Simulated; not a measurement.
## Current across vacuum gaps: Al(110) / 3.5 Å vacuum / Al(110) and others

Wanted: the decay constant and apparent barrier from a series of gaps about Al(110) / 3.5 Å vacuum / Al(110).

Program: an electronic-structure code. Level of theory: plane-wave DFT, r2SCAN, PAW files; density and current solved under bias between two reservoirs (Landauer), atoms on ideal sites. Results are calculated unless marked as measured.

## (1) Set-up

The cell holds 34 atoms: 34 Al. Its edges and angles: a = 2.862 Å, b = 4.048 Å, c = 63.298 Å, α = 90.0°, β = 90.0°, γ = 90.0°. It derives from Al. Regions: left lead, 17 atoms (17 Al); right lead, 17 atoms (17 Al). Vacuum lies along c.

## (2) Gap of 3.5 Å

The density is solved on a 7×5 mesh with one point along the slab's normal, since vacuum closes the cell; the transmission takes a finer 14×10 mesh, because tunnelling weighs small parts of the zone. The current is taken at 300 K, and the energy step of 0.036 eV resolves that Fermi function; the density is filled with the wider smearing of 0.1 eV, which the coarser mesh needs. The outer part of each lead acts as a reservoir.

input.yaml

```yaml
crystal:
  lattice:
    - [2.862347037, 0.0, 0.0]
    - [0.0, 4.04797, 0.0]
    - [0.0, 0.0, 63.2975525926]
  atoms:
    - { symbol: Al, position: [0.0, 0.0, 0.1105887939] }
    - { symbol: Al, position: [0.5, 0.5, 0.1331990444] }
    - { symbol: Al, position: [0.0, 0.0, 0.1558092949] }
    - { symbol: Al, position: [0.5, 0.5, 0.1784195454] }
    - { symbol: Al, position: [0.0, 0.0, 0.2010297958] }
    - { symbol: Al, position: [0.5, 0.5, 0.2236400463] }
    - { symbol: Al, position: [0.0, 0.0, 0.2462502968] }
    - { symbol: Al, position: [0.5, 0.5, 0.2688605472] }
    - { symbol: Al, position: [0.0, 0.0, 0.2914707977] }
    - { symbol: Al, position: [0.5, 0.5, 0.3140810482] }
    - { symbol: Al, position: [0.0, 0.0, 0.3366912987] }
    - { symbol: Al, position: [0.5, 0.5, 0.3593015491] }
    - { symbol: Al, position: [0.0, 0.0, 0.3819117996] }
    - { symbol: Al, position: [0.5, 0.5, 0.4045220501] }
    - { symbol: Al, position: [0.0, 0.0, 0.4271323006] }
    - { symbol: Al, position: [0.5, 0.5, 0.449742551] }
    - { symbol: Al, position: [0.0, 0.0, 0.4723528015] }
    - { symbol: Al, position: [0.0, 0.0, 0.5276471985] }
    - { symbol: Al, position: [0.5, 0.5, 0.550257449] }
    - { symbol: Al, position: [0.0, 0.0, 0.5728676994] }
    - { symbol: Al, position: [0.5, 0.5, 0.5954779499] }
    - { symbol: Al, position: [0.0, 0.0, 0.6180882004] }
    - { symbol: Al, position: [0.5, 0.5, 0.6406984509] }
    - { symbol: Al, position: [0.0, 0.0, 0.6633087013] }
    - { symbol: Al, position: [0.5, 0.5, 0.6859189518] }
    - { symbol: Al, position: [0.0, 0.0, 0.7085292023] }
    - { symbol: Al, position: [0.5, 0.5, 0.7311394528] }
    - { symbol: Al, position: [0.0, 0.0, 0.7537497032] }
    - { symbol: Al, position: [0.5, 0.5, 0.7763599537] }
    - { symbol: Al, position: [0.0, 0.0, 0.7989702042] }
    - { symbol: Al, position: [0.5, 0.5, 0.8215804546] }
    - { symbol: Al, position: [0.0, 0.0, 0.8441907051] }
    - { symbol: Al, position: [0.5, 0.5, 0.8668009556] }
    - { symbol: Al, position: [0.0, 0.0, 0.8894112061] }
kpoints:
  mp_grid: { grid: [7, 5, 1] }
hamiltonian:
  xc: r2scan
scf:
  occupations: { method: fermi_dirac, width: 0.1 }
  max_iter: 80
output:
  current_voltage:
    leads: [[7, 9], [24, 26]]
    bias: [0.25, 0.5, 1.0]
    kmesh: [14, 10]
    de: 0.036
    electrode_ends: [16, 17]
  write_potential: true
  write_density: true
  volumetric_format: npy
  elf: true
```

Run with:

```console
$ dft run input.yaml --threads 8 --pin off --max-ram 14336MiB --backend cpu --events-out ev --progress --plain --runs-dir out
```

Numbers of over 12 decimals in the logs are rounded to 6 here.

Log:

```text
Engine: dft, x86_64-unknown-linux-gnu
Pseudopotentials: kind: paw
Pseudopotential: Al, paw, valence charge 3, recommended cutoff 500 eV (meta_gga), Al.paw
Functional definition: r2SCAN
  parameter k0 = 0.174
  parameter k1 = 0.065
  parameter a1 = 4.9479
  exchange = r2scan_x(k0 = k0, k1 = k1, a1 = a1)
  correlation = r2scan_c
Crystal: 34 atoms, lattice volume = 733.409 Å³
Basis set: ecut = 500 eV, 18631 PW (Γ), exchange–correlation on 96×120×1920 points (64 copies of the dense FFT grid, shifted against one another)
Bands: 85, of which v1, the nominal top of the filled ones, is band 51 counted from 1 (50 counted from 0)
Symmetry: 8 space group operations
Space group: Pmmm (ITA 47), of the structure as read, at distance tolerance 9.0e-5 Å
k-points: 12 of 35
Non-local potential: Al, projectors of the file, l = 0: 2, l = 1: 2, l = 2: 1
PAW form: soft (Blöchl's): semilocal exchange-correlation on the pseudo side does not see the compensation charge
PAW frozen core: Al, regenerated for the run's functional (the file was generated under x = pbe(κ = 0.804, μ = 0.219515), c = pbe(β = 0.066725))
PAW one-centre angular grid: Al, 302 points (default); XC on 160 Gauss nodes
Initial density: superposition of atomic densities (neutral atoms: chi_scale 0, normalization atom), corrected by the library's trained network
Initial wavefunctions: pseudopotential atomic-orbital guess
Functional: x = r2scan, c = r2scan; τ floored in thin density (d = 2e-4 eV/Å³)
SCF iter   1: F=—  HF=-18371.124258 eV  |F-HF|=—  |Δ(HF+E_count)|=         —  Δρ=3.27e-3  dr2=4.68e-1  dr2_τ=1.32e-1  ethr=1.77e-3  ⟨swp⟩=10.5  Hψ=6160  notcnv=0  defer=29
preconditioner: auto → LDOS  [metal: Δε(μ)=0.050 eV  Ē_g=7.140 eV  σ=0.100 eV  W_gap=0.12  n_scr=88 (ndim 8)  ℏωp=13.8 eV  f_vac=0.159  D(μ)=11.49/eV (n_scr^D=58)  β→1.0]
SCF iter   2: F=—  HF=-18371.367164 eV  |F-HF|=—  |Δ(HF+E_count)|=   2.43e-1  Δρ=1.07e-3  dr2=1.79e-2  dr2_τ=4.73e-5  ethr=4.59e-4  ⟨swp⟩=3.3  Hψ=2027  notcnv=0  defer=104
SCF iter   3: F=—  HF=-18371.368318 eV  |F-HF|=—  |Δ(HF+E_count)|=   1.15e-3  Δρ=2.74e-4  dr2=1.58e-3  dr2_τ=3.53e-6  ethr=1.76e-5  ⟨swp⟩=2.2  Hψ=1425  notcnv=0  defer=104
SCF iter   4: F=—  HF=-18371.368573 eV  |F-HF|=—  |Δ(HF+E_count)|=   2.55e-4  Δρ=6.26e-5  dr2=7.47e-5  dr2_τ=3.17e-7  ethr=1.55e-6  ⟨swp⟩=2.4  Hψ=1556  notcnv=0  defer=104
SCF iter   5: F=—  HF=-18371.368592 eV  |F-HF|=—  |Δ(HF+E_count)|=   1.90e-5  Δρ=1.68e-5  dr2=4.49e-6  dr2_τ=1.92e-8  ethr=7.32e-8  ⟨swp⟩=2.7  Hψ=1731  notcnv=0  defer=104
SCF iter   6: F=—  HF=-18371.368594 eV  |F-HF|=—  |Δ(HF+E_count)|=   1.91e-6  Δρ=4.42e-6  dr2=4.63e-7  dr2_τ=1.18e-9  ethr=4.40e-9  ⟨swp⟩=2.7  Hψ=1741  notcnv=0  defer=104
SCF iter   7: F=-18371.368594 eV  HF=-18371.368594 eV  |F-HF|=8.50e-9  |Δ(HF+E_count)|=   7.33e-8  Δρ=7.83e-7  dr2=1.90e-8  dr2_τ=3.18e-11  ethr=9.80e-11  ⟨swp⟩=28.8  Hψ=5155  notcnv=0
the search or the solves at the SCF's close seem to have found levels that the self-consistency loop had missed (the run counts 1). By its estimate they hold under 1e-12 electrons; where the run keeps them, the occupations were computed again with them
SCF 1 converged in 7 iterations: F = -18371.368594 eV  dr2 = 1.90e-8
  greatest PAW one-centre occupation: 0.471 electrons in one spin orbital (limit 2), on the Al atom at site 33 (counted from 0), in its partial waves of l = 0
bias +0 V, iteration  1: dr2 9.00e-3 eV, mean Fermi level 5.1789 eV
bias +0 V, iteration  2: dr2 1.31e-4 eV, mean Fermi level 5.1757 eV
bias +0 V, iteration  3: dr2 1.07e-5 eV, mean Fermi level 5.1754 eV
bias +0 V, iteration  4: dr2 4.52e-7 eV, mean Fermi level 5.1751 eV
bias +0 V, iteration  5: dr2 3.63e-8 eV, mean Fermi level 5.1750 eV
bias +0.25 V, iteration  1: dr2 1.75e1 eV, mean Fermi level 5.1691 eV
bias +0.25 V, iteration  2: dr2 8.85e-3 eV, mean Fermi level 5.1758 eV
bias +0.25 V, iteration  3: dr2 6.34e-5 eV, mean Fermi level 5.1757 eV
bias +0.25 V, iteration  4: dr2 8.57e-6 eV, mean Fermi level 5.1755 eV
bias +0.25 V, iteration  5: dr2 7.54e-7 eV, mean Fermi level 5.1755 eV
bias +0.25 V, iteration  6: dr2 6.27e-8 eV, mean Fermi level 5.1755 eV
bias +0.5 V, iteration  1: dr2 1.88e1 eV, mean Fermi level 5.1677 eV
bias +0.5 V, iteration  2: dr2 6.10e-2 eV, mean Fermi level 5.1779 eV
bias +0.5 V, iteration  3: dr2 2.43e-3 eV, mean Fermi level 5.1778 eV
bias +0.5 V, iteration  4: dr2 3.17e-5 eV, mean Fermi level 5.1774 eV
bias +0.5 V, iteration  5: dr2 6.13e-6 eV, mean Fermi level 5.1774 eV
bias +0.5 V, iteration  6: dr2 7.91e-7 eV, mean Fermi level 5.1773 eV
bias +0.5 V, iteration  7: dr2 4.40e-8 eV, mean Fermi level 5.1773 eV
bias +1 V, iteration  1: dr2 9.16e1 eV, mean Fermi level 5.1543 eV
bias +1 V, iteration  2: dr2 4.11e-1 eV, mean Fermi level 5.1807 eV
bias +1 V, iteration  3: dr2 4.18e-2 eV, mean Fermi level 5.1833 eV
bias +1 V, iteration  4: dr2 1.16e-3 eV, mean Fermi level 5.1826 eV
bias +1 V, iteration  5: dr2 5.75e-5 eV, mean Fermi level 5.1825 eV
bias +1 V, iteration  6: dr2 1.26e-5 eV, mean Fermi level 5.1824 eV
bias +1 V, iteration  7: dr2 2.10e-7 eV, mean Fermi level 5.1824 eV
bias +1 V, iteration  8: dr2 5.27e-8 eV, mean Fermi level 5.1824 eV
transmission: 144 of 1440 steps passed
transmission: 294 of 1440 steps passed
[...]
transmission: 1440 of 1440 steps passed
WARN: The output density's exchange-correlation potential varies sharply where the density is thin. Do not read a vacuum level from v_tot or v_xc, or from such a field of the output density. On a cell that repeats whose density bears no net charge and no dipole along the vacuum's axis use v_es (v_loc + v_h of the components); under efield.dipole_correction with no amplitude use v_es + v_field, which holds any externa [...]
SCF converged after 7 iterations
Free energy (F): -18371.368594 eV
Harris-Foulkes:  -18371.368594 eV  (|F-HF|=8.50e-9)
Internal energy: -18370.979559 eV  (E = F + TS)
E sigma→0 (E₀):  -18371.174077 eV
Entropy (-TS):   -0.389034 eV (-11.442 meV/atom)
Fermi energy:    5.179363 eV
--- Per-component energies (eV) ---
  E_band       = 60.088805
  E_kinetic    = 763.381622
  E_local      = -28682.537718  (includes V_loc(G=0)·N_el)
  E_nonlocal   = 325.584613
  E_hartree    = 14384.494849
  E_xc         = -1236.641572
  E_vxc        = -1042.979714  (∫ρ·V_xc dr)
  E_paw        = -16083.100578  (= ΣΔE_a)
  E_vpaw       = -113.459991  (= ΣTr[D̂ρ^β])
  E_aug_tail   = -0.000026  (compensation charges beyond the density's cutoff)
  E_vtau       = 41.109041  (kinetic-family band-sum trace: ∫τ·v_τ [+ j·A + Jᵃ·Aᵃ] dr)
  E_ewald      = 12159.882923
  E_core_change = -2.043673  (= ΣΔE_core)
  E_smearing   = -0.389034  (= −TS)
  E_closure    = 0.000000  (closes the sum)
  Σ components = -18371.368594   (vs F -18371.368594, Δ=0.00e0)
--- Band table (eV; the first three rows and the last of 12) ---
  k-point 0: bands = [... 47 lower, 4.6849, 4.8260, 4.8482, 4.9241, 5.1356, 5.3897, 5.6730, 5.7079, ... 30 higher]
  k-point 1: bands = [... 47 lower, 5.3769, 5.4295, 5.9438, 6.4330, 6.5885, 6.7188, 6.8864, 6.8873, ... 30 higher]
  k-point 2: bands = [... 47 lower, 4.6355, 4.7202, 5.0576, 5.6480, 5.9834, 5.9927, 6.3983, 6.9366, ... 30 higher]
  k-point 11: bands = [... 47 lower, 3.1226, 3.3488, 3.3552, 3.6197, 3.7134, 3.7362, 3.7615, 3.7762, ... 30 higher]
--- Current–voltage curve ---
  leads      : [7, 9] from 7.00 to 29.90 and [24, 26] from 33.40 to 56.30 Å, reservoirs outside 21.57 and 41.73
  electrodes : end at 29.90 and 33.40 Å
  density    : 143 bands, filled at a thermal energy of 1.000e-1 eV; current at 300 K
  bias (V)   current (A)   every other point   every other energy   edges, levels   drop (V)   electrons moved   misfit (meV)   iterations
        +0      0.0000e0            0.0000e0             0.0000e0        0.0000e0     +0.000            0.00e0           27.9   5
     +0.25     1.3112e-5           1.3216e-5            1.3112e-5       7.7240e-9     +0.165           2.78e-3           35.0   6
      +0.5     2.4254e-5           2.3821e-5            2.4246e-5       6.6462e-8     +0.345           6.47e-3           42.4   7
        +1     4.5004e-5           4.4832e-5            4.5020e-5       8.7975e-9     +0.726           1.62e-2           53.8   8
  At 0 V the conductance is 5.5761e-5 S, 4.8125e14 S/m².
```

It took 5.8 min on 8 threads of Intel Xeon 6975P-C (Granite Rapids), shared host; peak memory 8.9 GiB.

Numbers from this step:

```
free energy                               : -18371.3686 eV
energy at zero smearing                   : -18371.1741 eV
Fermi energy                              : 5.179 eV
conductance at 0 V                        : 4.81e14 S/m²
conductance at 0 V per cell               : 0.7197 G₀
current at 0.25 V                         : 1.31e-5 A
voltage drop at 0.25 V                    : 0.1653 V
current at 0.5 V                          : 2.43e-5 A
voltage drop at 0.5 V                     : 0.3447 V
current at 1 V                            : 4.50e-5 A
voltage drop at 1 V                       : 0.7256 V
cell area                                 : 11.59 Å²
I/V at the lowest positive bias, per cell : 0.6769 G₀
```

Cell area 11.587 Å². The current through one cell, I by bias:

| bias (V) | current through one cell, I (μA) |
| --- | --- |
| 0.000 | 0 |
| 0.250 | 13.1 |
| 0.500 | 24.3 |
| 1.000 | 45.0 |

Curves for up to five of the biases; the window between the two Fermi levels is ±V/2. Table of transmission per spin, zone mean by energy, zero at the mean Fermi level; read off at these points:

| energy (eV) | 0 V | 0.25 V | 0.5 V | 1 V |
| --- | --- | --- | --- | --- |
| -0.792 | - | - | - | 0.561 |
| -0.720 | - | - | - | 0.561 |
| -0.648 | - | - | - | 0.553 |
| -0.612 | - | - | - | 0.567 |
| -0.540 | - | - | 0.602 | 0.586 |
| -0.468 | - | - | 0.604 | 0.631 |
| -0.396 | - | 0.613 | 0.618 | 0.630 |
| -0.360 | - | 0.619 | 0.619 | 0.620 |
| -0.288 | 0.625 | 0.604 | 0.611 | 0.608 |
| -0.252 | 0.687 | 0.621 | 0.620 | 0.567 |
| -0.216 | 0.657 | 0.623 | 0.630 | 0.579 |
| -0.144 | 0.708 | 0.656 | 0.597 | 0.540 |
| -0.108 | 0.717 | 0.656 | 0.610 | 0.529 |
| -0.036 | 0.726 | 0.700 | 0.622 | 0.525 |
| 0.000 | 0.732 | 0.680 | 0.652 | 0.525 |
| 0.036 | 0.712 | 0.677 | 0.637 | 0.535 |
| 0.108 | 0.693 | 0.651 | 0.618 | 0.551 |
| 0.144 | 0.752 | 0.677 | 0.627 | 0.552 |
| 0.180 | 0.752 | 0.676 | 0.633 | 0.554 |
| 0.216 | 0.747 | 0.691 | 0.660 | 0.561 |
| 0.288 | 0.772 | 0.742 | 0.666 | 0.572 |
| 0.360 | - | 0.784 | 0.676 | 0.623 |
| 0.396 | - | 0.739 | 0.671 | 0.621 |
| 0.468 | - | - | 0.675 | 0.617 |
| 0.540 | - | - | 0.687 | 0.676 |
| 0.612 | - | - | - | 0.665 |
| 0.648 | - | - | - | 0.680 |
| 0.720 | - | - | - | 0.715 |
| 0.792 | - | - | - | 0.725 |

Open channels of the leads at 0 V, zone mean against energy, zero at the Fermi level:

| energy (eV) | channels left | channels right |
| --- | --- | --- |
| -0.288 | 1.96 | 1.96 |
| -0.252 | 1.96 | 1.96 |
| -0.216 | 1.99 | 1.99 |
| -0.180 | 2.02 | 2.02 |
| -0.144 | 2.05 | 2.05 |
| -0.108 | 2.04 | 2.04 |
| -0.072 | 2.06 | 2.06 |
| -0.036 | 2.09 | 2.09 |
| 0.000 | 2.08 | 2.08 |
| 0.036 | 2.16 | 2.16 |
| 0.072 | 2.09 | 2.09 |
| 0.108 | 2.08 | 2.08 |
| 0.144 | 2.25 | 2.25 |
| 0.180 | 2.28 | 2.28 |
| 0.216 | 2.22 | 2.22 |
| 0.252 | 2.14 | 2.14 |
| 0.288 | 2.19 | 2.19 |

Hartree potential energy less that at 0 V, planar mean against z:

| z (Å) | 0.25 V (eV) | 0.5 V (eV) | 1 V (eV) |
| --- | --- | --- | --- |
| 0 | -0.00363 | -0.0105 | -0.0173 |
| 2 | 0.0409 | 0.0805 | 0.166 |
| 4 | 0.0852 | 0.171 | 0.349 |
| 6 | 0.119 | 0.239 | 0.481 |
| 8 | 0.120 | 0.242 | 0.488 |
| 10 | 0.116 | 0.235 | 0.478 |
| 12 | 0.111 | 0.226 | 0.462 |
| 14 | 0.107 | 0.217 | 0.444 |
| 16 | 0.0985 | 0.202 | 0.416 |
| 18 | 0.0943 | 0.194 | 0.397 |
| 20 | 0.0876 | 0.180 | 0.372 |
| 22 | 0.0888 | 0.188 | 0.396 |
| 24 | 0.0821 | 0.173 | 0.361 |
| 26 | 0.0724 | 0.155 | 0.330 |
| 28 | 0.0611 | 0.132 | 0.279 |
| 30 | 0.0588 | 0.124 | 0.260 |
| 32 | -0.0239 | -0.0643 | -0.163 |
| 34 | -0.0598 | -0.130 | -0.299 |
| 36 | -0.0620 | -0.134 | -0.302 |
| 38 | -0.0730 | -0.150 | -0.322 |
| 40 | -0.0723 | -0.151 | -0.330 |
| 42 | -0.0891 | -0.182 | -0.374 |
| 44 | -0.0893 | -0.180 | -0.365 |
| 46 | -0.0934 | -0.189 | -0.384 |
| 48 | -0.101 | -0.206 | -0.415 |
| 50 | -0.110 | -0.222 | -0.443 |
| 52 | -0.114 | -0.229 | -0.456 |
| 54 | -0.117 | -0.234 | -0.465 |
| 56 | -0.117 | -0.234 | -0.466 |
| 58 | -0.113 | -0.233 | -0.466 |
| 60 | -0.0761 | -0.159 | -0.317 |
| 62 | -0.0324 | -0.0693 | -0.136 |

Electrostatic potential energy in the ca plane at fractional y = 0.000, with atoms of Al within 0.2 Å of it. With pseudopotentials it is smooth inside the atoms' cores, unlike the true potential.

Ten even steps from '0' (-13 eV) to '9' (9 eV), each cell a mean:
```
10575024116740240167403402673033027899999999
03787300047862000478620015785100158999999999
57888644578886445788864457887644679999999999
78998877789988777899887778998877889999999999
67898766688987666889876678998766789999999999
25787521258874112688741136887311368999999999
01676101026750010377501103774011047999999999
30575035205740451167304511672045027899999999
```
Columns run along c (16.0 Å, from fractional 0.72 to 0.97 of the cell; values clipped at the 3rd and 97th percentile), rows up along a (2.9 Å). Atoms in or near the plane, at fractional coordinates: Al at (0.75, 0.00), Al at (0.80, 0.00), Al at (0.84, 0.00), Al at (0.89, 0.00).

Valence density in the ca plane at fractional y = 0.000, with atoms of Al within 0.2 Å of it. It is the smooth field of the valence electrons, not physical close to the nuclei.

Ten even steps from '0' (0.00 e/Å³) to '9' (0.22 e/Å³), each cell a mean:
```
47989733489896334898963358988533564200000000
78878876787788767877886678778877863100000000
97666899976668998766789987667899853100000000
87556789875567898655679986556799852100000000
87656799876567998765689987556899853100000000
88767888887678888876788888767889863100000000
58888854588887446888874468888644664100000000
37999732379996324899962248998533464200000000
```
Columns run along c (16.0 Å, from fractional 0.72 to 0.97 of the cell), rows up along a (2.9 Å). Atoms in or near the plane, at fractional coordinates: Al at (0.75, 0.00), Al at (0.80, 0.00), Al at (0.84, 0.00), Al at (0.89, 0.00).

ELF in the ca plane at fractional y = 0.000, with atoms of Al within 0.2 Å of it. It is the smooth field of the valence electrons, not physical close to the nuclei.

Ten even steps from '0' (0.00) to '9' (0.86), each cell a mean:
```
04666300046662000566620015765111399864100000
35555532355554223555552235555434899853100000
65434566654345666533466655334579998642000000
64323567643235676432457654323579998531000000
65333567653335676433467654323589998631000000
55545554554455545544555455444557999752100000
14666410156663101566630025665211599863100000
03777301047762010477611115765123299974100000
```
Columns run along c (16.0 Å, from fractional 0.72 to 0.97 of the cell), rows up along a (2.9 Å). Atoms in or near the plane, at fractional coordinates: Al at (0.75, 0.00), Al at (0.80, 0.00), Al at (0.84, 0.00), Al at (0.89, 0.00).

I/V at 0.25 V is 0.6769 G0 per cell.

By hand: at 1 V the transmission averages 0.580 per spin between −V/2 and V/2, so I ≈ G0 T V = 7.748×10⁻⁵ S × 0.580 × 1 V = 4.5e-5 A, against 4.5e-5 A from the program's sum.

(Continued in part 2 of 2.)

[Logs are printed without paths, hosts, clocks, repeated set-up lines and the standing remarks that a program may print on its own settings, such as how far it seeks lower states.]

[Hosts, paths, dates, database ids (printed as entryN), source tags and the programs' standing remarks are cut or masked in the printed files.]
